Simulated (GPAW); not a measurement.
# Settings that the conductance of a Cu chain with one N atom in line needs, part 2 of 3

How do the numerical settings move the conductance of a Cu chain with one N atom in line?

GPAW 26.7.0; GPAW LCAO, PAW setups; Landauer transmission from Green's functions with principal layers (ASE), zero bias.

So far, transmission at the Fermi level (one spin): step 2 (base settings) 0.400; step 3 (SCF mesh 1×1×1) 0.366; step 4 (SCF mesh 1×1×2) 0.404; step 5 (SCF mesh 1×1×6) 0.399; step 7 (broadening 1.00e-6 eV) 0.400.

## 8. Broadening: eta = 0.001

run.py reads:

```python
import json
import numpy as np
from ase import Atoms
from ase.transport.calculators import TransportCalculator
from gpaw import GPAW, FermiDirac
from gpaw.lcao.tools import get_lcao_hamiltonian
from scipy.linalg import eigh

# The junction with lead layers at both ends, along the third cell vector
device = Atoms(
    ['Cu', 'Cu', 'Cu', 'Cu', 'Cu', 'N', 'Cu', 'Cu', 'Cu', 'Cu', 'Cu'],
    positions=[
        [4.50000, 4.50000, 1.15000],
        [4.50000, 4.50000, 3.45000],
        [4.50000, 4.50000, 5.75000],
        [4.50000, 4.50000, 8.05000],
        [4.50000, 4.50000, 10.35000],
        [4.50000, 4.50000, 12.05740],
        [4.50000, 4.50000, 13.76480],
        [4.50000, 4.50000, 16.06480],
        [4.50000, 4.50000, 18.36480],
        [4.50000, 4.50000, 20.66480],
        [4.50000, 4.50000, 22.96480]],
    cell=[[9.0, 0.0, 0.0], [0.0, 9.0, 0.0], [0.0, 0.0, 24.1148]],
    pbc=True)

# One principal layer of the lead: the first 3 atoms of the device
lead = Atoms(
    ['Cu', 'Cu', 'Cu'],
    positions=[
        [4.50000, 4.50000, 1.15000],
        [4.50000, 4.50000, 3.45000],
        [4.50000, 4.50000, 5.75000]],
    cell=[[9.0, 0.0, 0.0], [0.0, 9.0, 0.0], [0.0, 0.0, 6.9]],
    pbc=True)

settings = dict(mode='lcao', basis='szp(dzp)', xc='PBE', h=0.18,
                occupations=FermiDirac(0.1), maxiter=250,
                mixer=dict(beta=0.1, nmaxold=8, weight=100.0),
                convergence=dict(density=0.0001))
energies = np.arange(-2, 2 + 1e-9, 0.05)
eta = 0.001
n1, n2 = 1, 1
# k and -k transmit alike, so half of the mesh across the current serves
mesh = [(i, j) for i in range(n1) for j in range(n2) if (i, j) <= (-i % n1, -j % n2)]
weights = np.array([1 if (i, j) == (-i % n1, -j % n2) else 2 for i, j in mesh]) / (n1 * n2)

# [... helper functions left out ...]
fermi_lead = ground_state(lead, (1, 1, 16), 'lead.txt')
fermi_device = ground_state(device, (1, 1, 3), 'device.txt')
# [... loop over the mesh left out, but for ...]
        # Shift the lead onto the potential of the device's first layer
        shift = ((H[:, 0, 0] - H0[:, 0, 0]) / S0[0, 0]).real.mean()
# [...]
kT = 8.617333e-5 * 300
bias = [0.1, 0.2, 0.5, 1.0, 1.5, 2.0]
# [... integrals and printing left out ...]
```

Command:

```bash
$ OMP_NUM_THREADS=1 OPENBLAS_NUM_THREADS=1 python run.py
```

What it wrote:

```text
basis functions: device 99, principal layer 27
Fermi level: lead -3.7196 eV, device -3.6966 eV; lead shifted by -0.0336 eV
largest coupling past the next layer 4.61e-05 eV, largest misfit of the first layer 0.067 eV
  E-E_F (eV)   T (one spin)  [channel counts left out]
    -2.000    2.0649e-06
    -1.950    1.0467e-04
    -1.900    2.1385e-04
    -1.850    1.7289e-04
    -1.800    7.1809e-06
    -1.750    1.1524e-03
    -1.700    1.4130e-02
    -1.650    1.0752e-01
    -1.600    9.4701e-01
    -1.550    4.4976e-01
    -1.500    2.8341e-01
    -1.450    2.3416e-01
    -1.400    2.1430e-01
    -1.350    2.0829e-01
    -1.300    2.1438e-01
    -1.250    3.3874e-01
[...]
1.650    1.4992e-01
     1.700    1.4825e-01
     1.750    1.4668e-01
     1.800    1.4522e-01
     1.850    1.4385e-01
     1.900    1.4257e-01
     1.950    1.4136e-01
     2.000    1.4024e-01
conductance at 300 K: 0.39857 G0 a cell; thermopower 10.15 uV/K
current from the zero-bias T(E) at 0.1 V: 3.0993 uA
current from the zero-bias T(E) at 0.2 V: 6.2983 uA
current from the zero-bias T(E) at 0.5 V: 17.87 uA
current from the zero-bias T(E) at 1.0 V: 37.543 uA
current from the zero-bias T(E) at 1.5 V: 55.438 uA
current from the zero-bias T(E) at 2.0 V: 71.596 uA
```

Elapsed: 49 s, on 1 thread of Arm Neoverse V2, shared host; peak memory 1.1 GiB.

This step gave:

| Property | Result |
| --- | --- |
| conductance | 0.3986 G₀ |
| transmission at the Fermi level (one spin) | 0.3961 |

One spin. Transmission, zone mean against energy, zero at the Fermi level:

| energy (eV) | transmission, zone mean |
| --- | --- |
| -2.000 | 2.1e-6 |
| -1.800 | 7.2e-6 |
| -1.600 | 0.947 |
| -1.400 | 0.214 |
| -1.200 | 0.500 |
| -1.000 | 0.654 |
| -0.800 | 0.632 |
| -0.600 | 0.706 |
| -0.400 | 0.738 |
| -0.200 | 0.822 |
| 0.000 | 0.396 |
| 0.200 | 0.322 |
| 0.400 | 0.270 |
| 0.600 | 0.233 |
| 0.800 | 0.206 |
| 1.000 | 0.186 |
| 1.200 | 0.171 |
| 1.400 | 0.160 |
| 1.600 | 0.152 |
| 1.800 | 0.145 |
| 2.000 | 0.140 |

Not self-consistent under bias; the bias window is split evenly. Table of current through one cell, from the zero-bias transmission by bias:

| bias (V) | current through one cell, from the zero-bias transmission (μA) |
| --- | --- |
| 0.100 | 3.10 |
| 0.200 | 6.30 |
| 0.500 | 17.9 |
| 1.000 | 37.5 |
| 1.500 | 55.4 |
| 2.000 | 71.6 |

The conductance, 0.399 G₀, lies 1.0 % below that of the base run.

## 9. Varying the broadening: eta = 0.01

run.py: that of step 8 with these lines changed.

```diff
@@ -41,3 +41,3 @@
 energies = np.arange(-2, 2 + 1e-9, 0.05)
-eta = 0.001
+eta = 0.01
 n1, n2 = 1, 1
```

What it wrote:

```text
basis functions: device 99, principal layer 27
Fermi level: lead -3.7196 eV, device -3.6966 eV; lead shifted by -0.0336 eV
largest coupling past the next layer 4.61e-05 eV, largest misfit of the first layer 0.067 eV
  E-E_F (eV)   T (one spin)  [channel counts left out]
    -2.000    6.2783e-06
    -1.950    9.9099e-05
    -1.900    1.9891e-04
[...]
1.950    1.3539e-01
     2.000    1.3435e-01
conductance at 300 K: 0.36449 G0 a cell; thermopower 8.324 uV/K
current from the zero-bias T(E) at 0.1 V: 2.8289 uA
current from the zero-bias T(E) at 0.2 V: 5.7003 uA
current from the zero-bias T(E) at 0.5 V: 15.49 uA
current from the zero-bias T(E) at 1.0 V: 32.429 uA
current from the zero-bias T(E) at 1.5 V: 47.584 uA
current from the zero-bias T(E) at 2.0 V: 61.074 uA
```

Wall time 51 s (1 thread); peak memory 1.1 GiB.

One spin. Table of transmission, zone mean by energy, zero at the Fermi level:

| energy (eV) | transmission, zone mean |
| --- | --- |
| -2.00 | 6.3e-6 |
| -1.90 | 2.0e-4 |
| -1.80 | 1.9e-5 |
| -1.70 | 0.0109 |
| -1.60 | 0.488 |
| -1.55 | 0.342 |
| -1.45 | 0.194 |
| -1.35 | 0.177 |
| -1.25 | 0.269 |
| -1.15 | 0.474 |
| -1.05 | 0.523 |
| -0.90 | 0.498 |
| -0.80 | 0.510 |
| -0.70 | 0.540 |
| -0.60 | 0.575 |
| -0.50 | 0.604 |
| -0.40 | 0.618 |
| -0.25 | 0.626 |
| -0.20 | 0.647 |
| -0.15 | 0.471 |
| -0.05 | 0.383 |
| 0.00 | 0.363 |
| 0.05 | 0.345 |
| 0.15 | 0.313 |
| 0.25 | 0.286 |
| 0.40 | 0.253 |
| 0.50 | 0.235 |
| 0.60 | 0.220 |
| 0.70 | 0.207 |
| 0.80 | 0.195 |
| 0.90 | 0.186 |
| 1.05 | 0.173 |
| 1.15 | 0.166 |
| 1.25 | 0.160 |
| 1.35 | 0.155 |
| 1.45 | 0.151 |
| 1.55 | 0.147 |
| 1.70 | 0.142 |
| 1.80 | 0.139 |
| 1.90 | 0.136 |
| 2.00 | 0.134 |

The conductance, 0.364 G₀, lies 9.4 % below that of the base run.

## 10. Varying the broadening: eta = 0.05

run.py: that of step 9 with these lines changed.

```diff
@@ -41,3 +41,3 @@
 energies = np.arange(-2, 2 + 1e-9, 0.05)
-eta = 0.01
+eta = 0.05
 n1, n2 = 1, 1
```

What it wrote:

```text
basis functions: device 99, principal layer 27
Fermi level: lead -3.7196 eV, device -3.6966 eV; lead shifted by -0.0336 eV
largest coupling past the next layer 4.61e-05 eV, largest misfit of the first layer 0.067 eV
  E-E_F (eV)   T (one spin)  [channel counts left out]
    -2.000    7.8689e-05
    -1.950    1.2426e-04
    -1.900    1.9057e-04
[...]
1.950    1.1170e-01
     2.000    1.1098e-01
conductance at 300 K: 0.24751 G0 a cell; thermopower 4.671 uV/K
current from the zero-bias T(E) at 0.1 V: 1.9178 uA
current from the zero-bias T(E) at 0.2 V: 3.8378 uA
current from the zero-bias T(E) at 0.5 V: 9.7059 uA
current from the zero-bias T(E) at 1.0 V: 19.032 uA
current from the zero-bias T(E) at 1.5 V: 26.77 uA
current from the zero-bias T(E) at 2.0 V: 33.349 uA
```

It took 50 s on 1 thread; peak memory 1.1 GiB.

The conductance, 0.248 G₀, lies 38 % below that of the base run.

## 11. Convergence in the broadening

The runs and the base run on one axis.

This step: convergence of the conductance (GPAW 26.7.0).

The conductance by log10 of the broadening in eV:

| log10 of the broadening in eV | conductance (G₀) |
| --- | --- |
| -6.00 | 0.403 |
| -4.00 | 0.402 |
| -3.00 | 0.399 |
| -2.00 | 0.364 |
| -1.30 | 0.248 |

## 12. K-points along the lead: lead_nz = 2

The lead's own mesh along the current sets its density and potential; where the lead is aligned to the junction's end layer, a rigid shift drops out.

This step: GPAW LCAO, PAW setups; Landauer transmission from Green's functions with principal layers (ASE), zero bias (GPAW 26.7.0).

run.py: that of step 10 with these lines changed.

```diff
@@ -41,3 +41,3 @@
 energies = np.arange(-2, 2 + 1e-9, 0.05)
-eta = 0.05
+eta = 0.0001
 n1, n2 = 1, 1
@@ -48,3 +48,3 @@
 # [... helper functions left out ...]
-fermi_lead = ground_state(lead, (1, 1, 16), 'lead.txt')
+fermi_lead = ground_state(lead, (1, 1, 2), 'lead.txt')
 fermi_device = ground_state(device, (1, 1, 3), 'device.txt')
```

What it wrote:

```text
basis functions: device 99, principal layer 27
Fermi level: lead -3.0091 eV, device -3.6966 eV; lead shifted by 0.5150 eV
largest coupling past the next layer 4.63e-05 eV, largest misfit of the first layer 0.458 eV
  E-E_F (eV)   T (one spin)  [channel counts left out]
    -2.000    1.7112e-06
    -1.950    8.5456e-05
    -1.900    1.7801e-04
    -1.850    1.4788e-04
    -1.800    5.7313e-06
    -1.750    5.7805e-04
    -1.700    8.3190e-03
    -1.650    9.2286e-02
    -1.600    9.8419e-01
    -1.550    3.6439e-01
    -1.500    1.9925e-01
    -1.450    1.5533e-01
    -1.400    1.4147e-01
    -1.350    1.4022e-01
    -1.300    1.7110e-01
    -1.250    1.8785e-01
[...]
1.650    1.5100e-01
     1.700    1.4920e-01
     1.750    1.4750e-01
     1.800    1.4590e-01
     1.850    1.4438e-01
     1.900    1.4295e-01
     1.950    1.4159e-01
     2.000    1.4032e-01
conductance at 300 K: 0.45079 G0 a cell; thermopower -3.692 uV/K
current from the zero-bias T(E) at 0.1 V: 3.5072 uA
current from the zero-bias T(E) at 0.2 V: 6.9558 uA
current from the zero-bias T(E) at 0.5 V: 17.275 uA
current from the zero-bias T(E) at 1.0 V: 41.645 uA
current from the zero-bias T(E) at 1.5 V: 56.933 uA
current from the zero-bias T(E) at 2.0 V: 75.249 uA
```

It took 48 s on 1 thread; peak memory 1.1 GiB.

This step gave:

| Quantity | Value |
| --- | --- |
| conductance | 0.4508 G₀ |
| largest coupling past the next principal layer | 4.63e-5 eV |
| largest misfit of the first principal layer | 0.4582 eV |
| shift that aligns the lead | 0.5150 eV |
| transmission at the Fermi level (one spin) | 0.4041 |

One spin. The transmission, zone mean by energy, zero at the Fermi level:

| energy (eV) | transmission, zone mean |
| --- | --- |
| -2.00 | 1.7e-6 |
| -1.90 | 1.8e-4 |
| -1.80 | 5.7e-6 |
| -1.70 | 0.00832 |
| -1.60 | 0.984 |
| -1.55 | 0.364 |
| -1.45 | 0.155 |
| -1.35 | 0.140 |
| -1.25 | 0.188 |
| -1.15 | 0.207 |
| -1.05 | 0.723 |
| -1.00 | 1.14 |
| -0.90 | 0.911 |
| -0.80 | 0.458 |
| -0.70 | 0.327 |
| -0.60 | 0.600 |
| -0.50 | 0.843 |
| -0.40 | 1.13 |
| -0.35 | 1.31 |
| -0.25 | 0.637 |
| -0.15 | 0.492 |
| -0.05 | 0.442 |
| 0.00 | 0.404 |
| 0.05 | 0.580 |
| 0.15 | 0.340 |
| 0.25 | 0.308 |
| 0.40 | 0.272 |
| 0.50 | 0.252 |
| 0.60 | 0.235 |
| 0.70 | 0.220 |
| 0.80 | 0.207 |
| 0.90 | 0.197 |
| 1.05 | 0.184 |
| 1.15 | 0.176 |
| 1.25 | 0.170 |
| 1.35 | 0.164 |
| 1.45 | 0.159 |
| 1.55 | 0.155 |
| 1.70 | 0.149 |
| 1.80 | 0.146 |
| 1.90 | 0.143 |
| 2.00 | 0.140 |

Not self-consistent under bias; the bias window is split evenly. The current through one cell, from the zero-bias transmission by bias:

| bias (V) | current through one cell, from the zero-bias transmission (μA) |
| --- | --- |
| 0.100 | 3.51 |
| 0.200 | 6.96 |
| 0.500 | 17.3 |
| 1.000 | 41.6 |
| 1.500 | 56.9 |
| 2.000 | 75.2 |

The conductance, 0.451 G₀, lies 12 % above that of the base run. The first layer now differs from the lead by 0.46 eV after a shift of 0.51 eV, a far poorer match of lead and junction than at the start, whatever the conductance shows.

## 13. K-points along the lead: lead_nz = 4

run.py: that of step 12 with these lines changed.

```diff
@@ -48,3 +48,3 @@
 # [... helper functions left out ...]
-fermi_lead = ground_state(lead, (1, 1, 2), 'lead.txt')
+fermi_lead = ground_state(lead, (1, 1, 4), 'lead.txt')
 fermi_device = ground_state(device, (1, 1, 3), 'device.txt')
```

What it wrote:

```text
basis functions: device 99, principal layer 27
Fermi level: lead -3.5937 eV, device -3.6966 eV; lead shifted by 0.0718 eV
largest coupling past the next layer 4.62e-05 eV, largest misfit of the first layer 0.080 eV
  E-E_F (eV)   T (one spin)  [channel counts left out]
    -2.000    1.9646e-06
    -1.950    1.0119e-04
    -1.900    2.0800e-04
    -1.850    1.6948e-04
    -1.800    6.8541e-06
    -1.750    6.0070e-04
    -1.700    8.2687e-03
    -1.650    1.1144e-01
    -1.600    9.9617e-01
    -1.550    4.2917e-01
    -1.500    2.9831e-01
    -1.450    2.8783e-01
    -1.400    2.6883e-01
    -1.350    2.4081e-01
    -1.300    2.2337e-01
    -1.250    2.2980e-01
[...]
1.650    1.5051e-01
     1.700    1.4879e-01
     1.750    1.4718e-01
     1.800    1.4568e-01
     1.850    1.4427e-01
     1.900    1.4295e-01
     1.950    1.4171e-01
     2.000    1.4055e-01
conductance at 300 K: 0.40213 G0 a cell; thermopower 10.17 uV/K
current from the zero-bias T(E) at 0.1 V: 3.1267 uA
current from the zero-bias T(E) at 0.2 V: 6.3238 uA
current from the zero-bias T(E) at 0.5 V: 17.127 uA
current from the zero-bias T(E) at 1.0 V: 38.094 uA
current from the zero-bias T(E) at 1.5 V: 55.616 uA
current from the zero-bias T(E) at 2.0 V: 72.223 uA
```

Wall time 49 s (1 thread); peak memory 1.1 GiB.

Numbers from this step:

| Property | Result |
| --- | --- |
| conductance | 0.4021 G₀ |
| largest coupling past the next principal layer | 4.62e-5 eV |
| largest misfit of the first principal layer | 0.07958 eV |
| shift that aligns the lead | 0.07179 eV |
| transmission at the Fermi level (one spin) | 0.3987 |

One spin. Transmission, zone mean against energy, zero at the Fermi level:

| energy (eV) | transmission, zone mean |
| --- | --- |
| -2.00 | 2.0e-6 |
| -1.90 | 2.1e-4 |
| -1.80 | 6.9e-6 |
| -1.70 | 0.00827 |
| -1.60 | 0.996 |
| -1.55 | 0.429 |
| -1.45 | 0.288 |
| -1.35 | 0.241 |
| -1.25 | 0.230 |
| -1.15 | 0.574 |
| -1.05 | 0.743 |
| -1.00 | 0.748 |
| -0.90 | 0.668 |
| -0.80 | 0.603 |
| -0.70 | 0.603 |
| -0.60 | 0.687 |
| -0.50 | 0.778 |
| -0.40 | 0.835 |
| -0.35 | 0.847 |
| -0.25 | 0.742 |
| -0.15 | 0.540 |
| -0.05 | 0.425 |
| 0.00 | 0.399 |
| 0.05 | 0.377 |
| 0.15 | 0.340 |
| 0.25 | 0.309 |
| 0.40 | 0.272 |
| 0.50 | 0.252 |
| 0.60 | 0.235 |
| 0.70 | 0.220 |
| 0.80 | 0.208 |
| 0.90 | 0.197 |
| 1.05 | 0.183 |
| 1.15 | 0.176 |
| 1.25 | 0.169 |
| 1.35 | 0.164 |
| 1.45 | 0.159 |
| 1.55 | 0.154 |
| 1.70 | 0.149 |
| 1.80 | 0.146 |
| 1.90 | 0.143 |
| 2.00 | 0.141 |

Not self-consistent under bias; the bias window is split evenly. Current through one cell, from the zero-bias transmission against bias:

| bias (V) | current through one cell, from the zero-bias transmission (μA) |
| --- | --- |
| 0.100 | 3.13 |
| 0.200 | 6.32 |
| 0.500 | 17.1 |
| 1.000 | 38.1 |
| 1.500 | 55.6 |
| 2.000 | 72.2 |

The conductance equals that of the base run to 0.2 %.

## 14. Varying the k-points along the lead: lead_nz = 8

run.py: that of step 13 with these lines changed.

```diff
@@ -48,3 +48,3 @@
 # [... helper functions left out ...]
-fermi_lead = ground_state(lead, (1, 1, 4), 'lead.txt')
+fermi_lead = ground_state(lead, (1, 1, 8), 'lead.txt')
 fermi_device = ground_state(device, (1, 1, 3), 'device.txt')
```

What it wrote:

```text
basis functions: device 99, principal layer 27
Fermi level: lead -3.7403 eV, device -3.6966 eV; lead shifted by -0.0509 eV
largest coupling past the next layer 4.61e-05 eV, largest misfit of the first layer 0.082 eV
  E-E_F (eV)   T (one spin)  [channel counts left out]
    -2.000    2.0474e-06
    -1.950    1.0634e-04
    -1.900    2.1707e-04
[...]
1.950    1.4202e-01
     2.000    1.4089e-01
conductance at 300 K: 0.40105 G0 a cell; thermopower 8.991 uV/K
current from the zero-bias T(E) at 0.1 V: 3.1125 uA
current from the zero-bias T(E) at 0.2 V: 6.2709 uA
current from the zero-bias T(E) at 0.5 V: 17.753 uA
current from the zero-bias T(E) at 1.0 V: 37.579 uA
current from the zero-bias T(E) at 1.5 V: 55.892 uA
current from the zero-bias T(E) at 2.0 V: 72.334 uA
```

Elapsed: 50 s, on 1 thread; peak memory 1.1 GiB.

The conductance, 0.401 G₀, lies 0.3 % below that of the base run.

## 15. Varying the k-points along the lead: lead_nz = 30

run.py: that of step 14 with these lines changed.

```diff
@@ -48,3 +48,3 @@
 # [... helper functions left out ...]
-fermi_lead = ground_state(lead, (1, 1, 8), 'lead.txt')
+fermi_lead = ground_state(lead, (1, 1, 30), 'lead.txt')
 fermi_device = ground_state(device, (1, 1, 3), 'device.txt')
```

What it wrote:

```text
basis functions: device 99, principal layer 27
Fermi level: lead -3.7178 eV, device -3.6966 eV; lead shifted by -0.0322 eV
largest coupling past the next layer 4.61e-05 eV, largest misfit of the first layer 0.067 eV
  E-E_F (eV)   T (one spin)  [channel counts left out]
    -2.000    2.0339e-06
    -1.950    1.0549e-04
    -1.900    2.1560e-04
[...]
1.950    1.4197e-01
     2.000    1.4084e-01
conductance at 300 K: 0.40249 G0 a cell; thermopower 10.72 uV/K
current from the zero-bias T(E) at 0.1 V: 3.1323 uA
current from the zero-bias T(E) at 0.2 V: 6.388 uA
current from the zero-bias T(E) at 0.5 V: 18.29 uA
current from the zero-bias T(E) at 1.0 V: 38.269 uA
current from the zero-bias T(E) at 1.5 V: 56.459 uA
current from the zero-bias T(E) at 2.0 V: 72.918 uA
```

It took 52 s on 1 thread; peak memory 1.1 GiB.

One spin. Transmission, zone mean against energy, zero at the Fermi level:

| energy (eV) | transmission, zone mean |
| --- | --- |
| -2.00 | 2.0e-6 |
| -1.85 | 1.7e-4 |
| -1.70 | 0.0146 |
| -1.60 | 1.02 |
| -1.45 | 0.239 |
| -1.30 | 0.217 |
| -1.15 | 0.654 |
| -1.05 | 0.698 |
| -0.90 | 0.637 |
| -0.75 | 0.661 |
| -0.60 | 0.720 |
| -0.50 | 0.748 |
| -0.35 | 0.749 |
| -0.20 | 0.837 |
| -0.05 | 0.423 |
| 0.00 | 0.400 |
| 0.05 | 0.378 |
| 0.20 | 0.324 |
| 0.35 | 0.283 |
| 0.50 | 0.252 |
| 0.60 | 0.235 |
| 0.75 | 0.213 |
| 0.90 | 0.197 |
| 1.05 | 0.183 |
| 1.15 | 0.176 |
| 1.30 | 0.166 |
| 1.45 | 0.159 |
| 1.60 | 0.152 |
| 1.70 | 0.149 |
| 1.85 | 0.144 |
| 2.00 | 0.141 |

The conductance equals that of the base run to 0.2 %.

## 16. Convergence in the k-points along the lead

The runs and the base run on one axis.

This step: convergence of the conductance (GPAW 26.7.0).

Conductance against k-points along the lead:

| k-points along the lead | conductance (G₀) |
| --- | --- |
| 2.0 | 0.451 |
| 4.0 | 0.402 |
| 8.0 | 0.401 |
| 16.0 | 0.402 |
| 30.0 | 0.402 |

(Continued in part 3 of 3.)

[Logs are printed without paths, hosts, clocks, repeated set-up lines and the standing remarks that a program may print on its own settings, such as how far it seeks lower states.]

[Hosts, paths, dates, database ids (printed as entryN), source tags and the programs' standing remarks are cut or masked in the printed files.]
